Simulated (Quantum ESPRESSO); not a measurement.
# GaN: band edges, effective masses and transport, part 2 of 5

How do electrons and holes move in GaN? Find the band edges, their curvature and the transport coefficients against doping.

Quantum ESPRESSO 7.5; DFT PBEsol, scalar-relativistic, plane waves, GBRV ultrasoft pseudopotentials.

So far, gap on the ground-state mesh (eV): step 2 (a first look on a coarse mesh) 1.71.

**3. Relaxing the structure**

Band edges move by tens of meV for each per cent of volume, so cell and ions are relaxed before anything is read from the bands.

File relax.in:

```
&CONTROL
  calculation   = 'vc-relax'
  prefix        = 'x'
  outdir        = './tmp'
  pseudo_dir    = './pseudo'
  tprnfor       = .true.
  tstress       = .true.
  forc_conv_thr = 2.0d-05
  etot_conv_thr = 1.0d-07
  nstep         = 40
/
&SYSTEM
  ibrav       = 0
  nat         = 2
  ntyp        = 2
  ecutwfc     = 45.0
  ecutrho     = 270.0
  occupations = 'fixed'
  nbnd        = 14
/
&ELECTRONS
  conv_thr         = 1.0d-11
  mixing_beta      = 0.7
  electron_maxstep = 100
/
&IONS
/
&CELL
  press_conv_thr = 0.1
/
ATOMIC_SPECIES
 Ga     69.7230  Ga.upf
 N      14.0070  N.upf
CELL_PARAMETERS angstrom
     0.000000000    2.250000000    2.250000000
     2.250000000    0.000000000    2.250000000
     2.250000000    2.250000000    0.000000000
ATOMIC_POSITIONS crystal
 Ga     0.000000000   0.000000000   0.000000000
 N      0.250000000   0.250000000   0.250000000
K_POINTS automatic
 10 10 10 0 0 0
```

Command:

```console
> OMP_NUM_THREADS=1 mpirun -n 8 pw.x -nk 8 -in relax.in > relax.out
```

Output:

```text
[banner, memory and clock lines left out]
Program PWSCF v.7.5

     Message from routine setup:
     using ibrav=0 with symmetry is DISCOURAGED, use correct ibrav instead

     G-vector sticks info

     bravais-lattice index     =            0
     lattice parameter (alat)  =       6.0131  a.u.
     unit-cell volume          =     153.7355 (a.u.)^3
     number of atoms/cell      =            2
     number of atomic types    =            2
     number of electrons       =        24.00
     number of Kohn-Sham states=           14
     kinetic-energy cutoff     =      45.0000  Ry
     charge density cutoff     =     270.0000  Ry
     scf convergence threshold =      1.0E-11
     mixing beta               =       0.7000
     number of iterations used =            8  plain     mixing
     energy convergence thresh.=      1.0E-07
     force convergence thresh. =      2.0E-05
     press convergence thresh. =      1.0E-01
     Exchange-correlation= SLA  PW   PSX  PSC
                           (   1   4  10   8   0   0   0)
     nstep                     =           40

     celldm(1)=   6.013072  celldm(2)=   0.000000  celldm(3)=   0.000000
     celldm(4)=   0.000000  celldm(5)=   0.000000  celldm(6)=   0.000000

     crystal axes: (cart. coord. in units of alat)
               a(1) = (   0.000000   0.707107   0.707107 )
               a(2) = (   0.707107   0.000000   0.707107 )
               a(3) = (   0.707107   0.707107   0.000000 )

     reciprocal axes: (cart. coord. in units 2 pi/alat)
               b(1) = ( -0.707107  0.707107  0.707107 )
               b(2) = (  0.707107 -0.707107  0.707107 )
               b(3) = (  0.707107  0.707107 -0.707107 )

     PseudoPot. # 1 for Ga read from file:
     ./pseudo/Ga.upf
     Pseudo is Ultrasoft + core correction, Zval = 19.0
     Using radial grid of  871 points,  6 beta functions with:
                l(1) =   0
                l(2) =   0
                l(3) =   1
                l(4) =   1
                l(5) =   2
                l(6) =   2
     Q(r) pseudized with  8 coefficients,  rinner =    1.250   1.250   1.250
                                                       1.250   1.250

     PseudoPot. # 2 for N  read from file:
     ./pseudo/N.upf
     Pseudo is Ultrasoft + core correction, Zval =  5.0
     Using radial grid of  729 points,  4 beta functions with:
                l(1) =   0
                l(2) =   0
                l(3) =   1
                l(4) =   1
     Q(r) pseudized with  8 coefficients,  rinner =    0.900   0.900   0.900

     atomic species   valence    mass     pseudopotential
     Ga               19.00    69.72300     Ga( 1.00)
     N                 5.00    14.00700     N ( 1.00)

     24 Sym. Ops. (no inversion) found

   Cartesian axes

     site n.     atom                  positions (alat units)
         1        Ga     tau(   1) = (   0.0000000   0.0000000   0.0000000  )
         2        N      tau(   2) = (   0.3535534   0.3535534   0.3535534  )

     number of k points=    47
                       cart. coord. in units 2pi/alat
        k(    1) = (   0.0000000   0.0000000   0.0000000), wk =   0.0020000
        k(    2) = (   0.0707107   0.0707107  -0.0707107), wk =   0.0160000
        k(    3) = (   0.1414214   0.1414214  -0.1414214), wk =   0.0160000
        k(    4) = (   0.2121320   0.2121320  -0.2121320), wk =   0.0160000
        k(    5) = (   0.2828427   0.2828427  -0.2828427), wk =   0.0160000
        k(    6) = (  -0.3535534  -0.3535534   0.3535534), wk =   0.0080000
        k(    7) = (   0.1414214  -0.0000000   0.0000000), wk =   0.0120000
        k(    8) = (   0.2121320   0.0707107  -0.0707107), wk =   0.0480000
        k(    9) = (   0.2828427   0.1414214  -0.1414214), wk =   0.0480000
        k(   10) = (   0.3535534   0.2121320  -0.2121320), wk =   0.0480000
        k(   11) = (  -0.2828427  -0.4242641   0.4242641), wk =   0.0480000
        k(   12) = (  -0.2121320  -0.3535534   0.3535534), wk =   0.0480000
        k(   13) = (  -0.1414214  -0.2828427   0.2828427), wk =   0.0480000
        k(   14) = (  -0.0707107  -0.2121320   0.2121320), wk =   0.0480000
        k(   15) = (   0.0000000  -0.1414214   0.1414214), wk =   0.0240000
        k(   16) = (   0.2828427  -0.0000000   0.0000000), wk =   0.0120000
[...]
Dense  grid:    11575 G-vectors     FFT dimensions: (  32,  32,  32)

     Smooth grid:     6231 G-vectors     FFT dimensions: (  25,  25,  25)

     Check: negative core charge=   -0.000001

     Initial potential from superposition of free atoms

     starting charge      23.0000, renormalised to      24.0000
     Starting wfcs are   16 randomized atomic wfcs

     per-process dynamical memory:    18.0 Mb

     Self-consistent Calculation

     iteration #  1     ecut=    45.00 Ry     beta= 0.70
     Davidson diagonalization with overlap
     ethr =  1.00E-02,  avg # of iterations =  2.2

     total energy              =    -432.05059099 Ry
     estimated scf accuracy    <       5.15706193 Ry

     iteration #  2     ecut=    45.00 Ry     beta= 0.70
     Davidson diagonalization with overlap
     ethr =  1.00E-02,  avg # of iterations =  2.9

     total energy              =    -434.45024083 Ry
     estimated scf accuracy    <       5.01522447 Ry

     iteration #  3     ecut=    45.00 Ry     beta= 0.70
     Davidson diagonalization with overlap
     ethr =  1.00E-02,  avg # of iterations =  2.0

     total energy              =    -435.17111206 Ry
     estimated scf accuracy    <       0.23369151 Ry

     iteration #  4     ecut=    45.00 Ry     beta= 0.70
     Davidson diagonalization with overlap
     ethr =  9.74E-04,  avg # of iterations =  2.0

     total energy              =    -435.15570442 Ry
     estimated scf accuracy    <       0.05437442 Ry

     iteration #  5     ecut=    45.00 Ry     beta= 0.70
     Davidson diagonalization with overlap
     ethr =  2.27E-04,  avg # of iterations =  2.0

     total energy              =    -435.16878069 Ry
     estimated scf accuracy    <       0.00039512 Ry

     iteration #  6     ecut=    45.00 Ry     beta= 0.70
     Davidson diagonalization with overlap
     ethr =  1.65E-06,  avg # of iterations =  4.6

     total energy              =    -435.16894707 Ry
     estimated scf accuracy    <       0.00013908 Ry

     iteration #  7     ecut=    45.00 Ry     beta= 0.70
     Davidson diagonalization with overlap
     ethr =  5.80E-07,  avg # of iterations =  2.0

     total energy              =    -435.16896991 Ry
     estimated scf accuracy    <       0.00000569 Ry

     iteration #  8     ecut=    45.00 Ry     beta= 0.70
[...]
N                 5.00    14.00700     N ( 1.00)

     24 Sym. Ops. (no inversion) found

   Cartesian axes

     site n.     atom                  positions (alat units)
         1        Ga     tau(   1) = (   0.0000000  -0.0000000   0.0000000  )
         2        N      tau(   2) = (   0.3532235   0.3532235   0.3532235  )

     number of k points=    47
                       cart. coord. in units 2pi/alat
[...]
k(   40) = (   0.0000000  -0.2831069   0.4246603), wk =   0.0480000
        k(   41) = (  -0.1415534  -0.5662138   0.7077672), wk =   0.0480000
        k(   42) = (  -0.0707767  -0.4954371   0.6369905), wk =   0.0960000
        k(   43) = (   0.0000000  -0.4246603   0.5662138), wk =   0.0480000
        k(   44) = (  -0.7077672   0.1415534   0.0000000), wk =   0.0240000
        k(   45) = (  -0.1415534  -0.4246603   0.7077672), wk =   0.0480000
        k(   46) = (  -0.0707767  -0.3538836   0.6369905), wk =   0.0480000
        k(   47) = (  -0.7077672   0.2831069   0.0000000), wk =   0.0240000

     Dense  grid:    11575 G-vectors     FFT dimensions: (  32,  32,  32)

     Smooth grid:     6231 G-vectors     FFT dimensions: (  25,  25,  25)

     Check: negative core charge=   -0.000001

     Initial potential from superposition of free atoms

     starting charge      23.0000, renormalised to      24.0000
     Starting wfcs are   16 randomized atomic wfcs

     per-process dynamical memory:    25.0 Mb

     Self-consistent Calculation

[...]
total energy              =    -435.16873242 Ry
[...]
iteration #  6     ecut=    45.00 Ry     beta= 0.70
     Davidson diagonalization with overlap
     ethr =  1.66E-06,  avg # of iterations =  4.0

     total energy              =    -435.16891202 Ry
     estimated scf accuracy    <       0.00022759 Ry

     iteration #  7     ecut=    45.00 Ry     beta= 0.70
     Davidson diagonalization with overlap
     ethr =  9.48E-07,  avg # of iterations =  2.0

     total energy              =    -435.16895317 Ry
     estimated scf accuracy    <       0.00000744 Ry

     iteration #  8     ecut=    45.00 Ry     beta= 0.70
     Davidson diagonalization with overlap
     ethr =  3.10E-08,  avg # of iterations =  3.2

     total energy              =    -435.16895539 Ry
     estimated scf accuracy    <       0.00000043 Ry

     iteration #  9     ecut=    45.00 Ry     beta= 0.70
     Davidson diagonalization with overlap
     ethr =  1.80E-09,  avg # of iterations =  2.8

     total energy              =    -435.16895554 Ry
     estimated scf accuracy    <          3.3E-09 Ry

     iteration # 10     ecut=    45.00 Ry     beta= 0.70
     Davidson diagonalization with overlap
     ethr =  1.37E-11,  avg # of iterations =  3.5

     total energy              =    -435.16895555 Ry
     estimated scf accuracy    <          1.5E-10 Ry

     iteration # 11     ecut=    45.00 Ry     beta= 0.70
     Davidson diagonalization with overlap
     ethr =  6.19E-13,  avg # of iterations =  2.6

     total energy              =    -435.16895555 Ry
     estimated scf accuracy    <          2.1E-11 Ry

     iteration # 12     ecut=    45.00 Ry     beta= 0.70
     Davidson diagonalization with overlap
     ethr =  1.00E-13,  avg # of iterations =  2.2

     total energy              =    -435.16895555 Ry
     estimated scf accuracy    <          2.3E-12 Ry

     iteration # 13     ecut=    45.00 Ry     beta= 0.70
     Davidson diagonalization with overlap
     ethr =  1.00E-13,  avg # of iterations =  1.0

     End of self-consistent calculation

          k = 0.0000 0.0000 0.0000 (   749 PWs)   bands (ev):

[...]
k = 0.2123 0.0708-0.0708 (   791 PWs)   bands (ev):

[...]
k = 0.2831 0.1416-0.1416 (   784 PWs)   bands (ev):

[...]
k = 0.3539 0.2123-0.2123 (   783 PWs)   bands (ev):

[...]
k = 0.2831-0.0000 0.0000 (   785 PWs)   bands (ev):

[...]
k = 0.3539 0.0708-0.0708 (   792 PWs)   bands (ev):

[...]
k = 0.4247 0.1416-0.1416 (   797 PWs)   bands (ev):

[...]
k = 0.0000-0.2831 0.2831 (   789 PWs)   bands (ev):

[...]
k = 0.4247-0.0000 0.0000 (   801 PWs)   bands (ev):

[...]
k = 0.4954 0.0708-0.0708 (   781 PWs)   bands (ev):

[...]
k = 0.0000-0.4247 0.4247 (   780 PWs)   bands (ev):

[...]
k = 0.5662-0.0000 0.0000 (   789 PWs)   bands (ev):

[...]
k = 0.0000-0.5662 0.5662 (   774 PWs)   bands (ev):

[...]
k = 0.2831 0.1416-0.0000 (   788 PWs)   bands (ev):

[...]
k = 0.3539 0.2123-0.0708 (   784 PWs)   bands (ev):

[...]
k =-0.2123-0.3539 0.4954 (   782 PWs)   bands (ev):

[...]
k = 0.4247 0.1416 0.0000 (   786 PWs)   bands (ev):

[...]
k =-0.2123-0.4954 0.6370 (   783 PWs)   bands (ev):

[...]
k =-0.1416-0.4247 0.5662 (   776 PWs)   bands (ev):

[...]
k =-0.0708-0.3539 0.4954 (   776 PWs)   bands (ev):

[...]
k = 0.0000-0.2831 0.4247 (   779 PWs)   bands (ev):

   -81.6785 -81.6779 -81.6778  -4.1683  -2.4860  -2.4406  -2.3160  -2.2465
[...]
k =-0.1416-0.5662 0.7078 (   775 PWs)   bands (ev):

   -81.6784 -81.6781 -81.6779  -4.0688  -2.4773  -2.3709  -2.3131  -2.2037
[...]
k =-0.0708-0.4954 0.6370 (   772 PWs)   bands (ev):

   -81.6782 -81.6781 -81.6779  -4.0361  -2.4731  -2.3792  -2.2955  -2.2195
[...]
k = 0.0000-0.4247 0.5662 (   773 PWs)   bands (ev):

   -81.6782 -81.6780 -81.6780  -4.0421  -2.4752  -2.3853  -2.2944  -2.2452
    -0.3995   4.9211   6.4621   8.3980  16.5748  18.7844

          k =-0.7078 0.1416 0.0000 (   766 PWs)   bands (ev):

   -81.6782 -81.6779 -81.6778  -4.0243  -2.4950  -2.3355  -2.2827  -2.2019
    -0.4692   4.7240   7.6821   7.7197  14.8903  17.9898

          k =-0.1416-0.4247 0.7078 (   770 PWs)   bands (ev):

   -81.6783 -81.6779 -81.6778  -4.0571  -2.4569  -2.4218  -2.2923  -2.2380
    -0.5893   5.0303   7.0089   8.1395  16.8406  18.7651

          k =-0.0708-0.3539 0.6370 (   774 PWs)   bands (ev):

   -81.6783 -81.6781 -81.6780  -4.0362  -2.4611  -2.4111  -2.2748  -2.2509
    -0.3646   4.9320   6.7561   7.8339  17.0462  18.9006

          k =-0.7078 0.2831 0.0000 (   772 PWs)   bands (ev):

   -81.6783 -81.6781 -81.6779  -4.0230  -2.4560  -2.4085  -2.2711  -2.2391
    -0.3012   4.9800   7.1483   7.1656  16.5532  19.0346

     highest occupied, lowest unoccupied level (ev):    10.8184   12.5506

!    total energy              =    -435.16895555 Ry
     estimated scf accuracy    <          2.4E-14 Ry

     The total energy is the sum of the following terms:
     one-electron contribution =    -336.20199900 Ry
     hartree contribution      =     180.75130205 Ry
     xc contribution           =     -53.47502402 Ry
     ewald contribution        =    -226.24323458 Ry

     convergence has been achieved in  13 iterations

     Forces acting on atoms (cartesian axes, Ry/au):

     atom    1 type  1   force =    -0.00000000    0.00000000   -0.00000000
     atom    2 type  2   force =    -0.00000000    0.00000000    0.00000000

     Total force =     0.000000     Total SCF correction =     0.000000

     Computing stress (Cartesian axis) and pressure

          total   stress  (Ry/bohr**3)                   (kbar)     P=       -0.05
  -0.00000037   0.00000000   0.00000000           -0.05        0.00        0.00
   0.00000000  -0.00000037   0.00000000            0.00       -0.05        0.00
   0.00000000   0.00000000  -0.00000037            0.00        0.00       -0.05

     XML data file, charge density, pseudopotentials, collected wavefunctions
```

Run time: 10 s. Hardware: 8 MPI ranks of Arm Neoverse N1, shared host; peak memory 0.08 GiB; 80 s of CPU time.

Little changed from the start: no atom moved by 0.005 Å and no cell edge by 0.1 %.

This step gave:

| Property | Result |
| --- | --- |
| free energy | -5920.7753 eV |
| energy per atom | -2960.3876 eV |
| volume per atom | 11.36 Å³ |
| pressure | -0.005 GPa |
| gap on the ground-state mesh | 1.732 eV |

[end of part 2 of 5]

[Launcher and loader lines and one remark on files are left out of these logs.]

[Logs are printed without paths, hosts, clocks, repeated set-up lines and the standing remarks that a program may print on its own settings, such as how far it seeks lower states.]

[Hosts, paths, dates, database ids (printed as entryN), source tags and the programs' standing remarks are cut or masked in the printed files.]
